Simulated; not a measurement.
MoSTe/MoSTe (bilayer of trigonal-prismatic sheets), computed twice by G0W0.

The cell holds 6 atoms: 2 Mo, 2 S and 2 Te. Its edges and angles: a = 3.326 Å, b = 3.326 Å, c = 43.700 Å, α = 90.0°, β = 90.0°, γ = 120.0°. Regions: layer 1 (MoSTe), 3 atoms (1 Mo, 1 S and 1 Te); layer 2 (MoSTe), 3 atoms (1 Mo, 1 S and 1 Te). Vacuum lies along c.

```xyz
6
Lattice="3.3256 0.0000 0.0000 -1.6628 2.8800 0.0000 0.0000 0.0000 43.7000" Properties=species:S:1:pos:R:3
Mo    0.0000    1.9200   18.6377
S     1.6628    0.9600   20.1136
Te    1.6628    0.9600   16.7265
Mo    0.0000    1.9200   25.0623
S     1.6628    0.9600   23.5864
Te    1.6628    0.9600   26.9735
```

The structure was relaxed with PBE-D3(BJ). The runs that relaxed it are not among those shown. Spin-orbit coupling is left out unless a run names it.

The first (start PBE, 6×6×1 mesh, 617 empty bands, screening to 75 eV, PAW set soft_1 files; 8 threads of Arm Neoverse V1, shared host) gave, on its mesh: starting gap 0.56 eV, G0W0 gap 0.99 eV, mean of 1 + 4πα/V (set by the cell height) 4.61, 8.5 min.

Question: The second changes empty bands from 617 to 249 and screening cutoff (eV) from 75.0 to 41. What does it give?

It gave: starting gap 0.56 eV, G0W0 gap 0.94 eV, mean of 1 + 4πα/V (set by the cell height) 4.66, 92 s. The G0W0 gap moves by −0.04 eV, +0.00 eV from the start and −0.04 eV from the correction. Σc changes by +0.34 eV at the valence top and +0.30 eV at the conduction bottom, and Σx − Vxc between them by −0.0001 eV.

Limits: not at the basis limit; coarse mesh for a sheet; no spin-orbit coupling.

[Paths, hosts, dates, memory and timing lines, banners, echoed tables and standing remarks are left out of the program output.]

[Logs are printed without paths, hosts, clocks, repeated set-up lines and the standing remarks that a program may print on its own settings, such as how far it seeks lower states.]

[Runs of the session that timed out or met a known fault of the program may be left out.]

[Cells called generated may have been cut or substituted from an entry of the Crystallography Open Database or the Materials Project.]

[Hosts, paths, dates, database ids (printed as entryN), source tags and the programs' standing remarks are cut or masked in the printed files.]
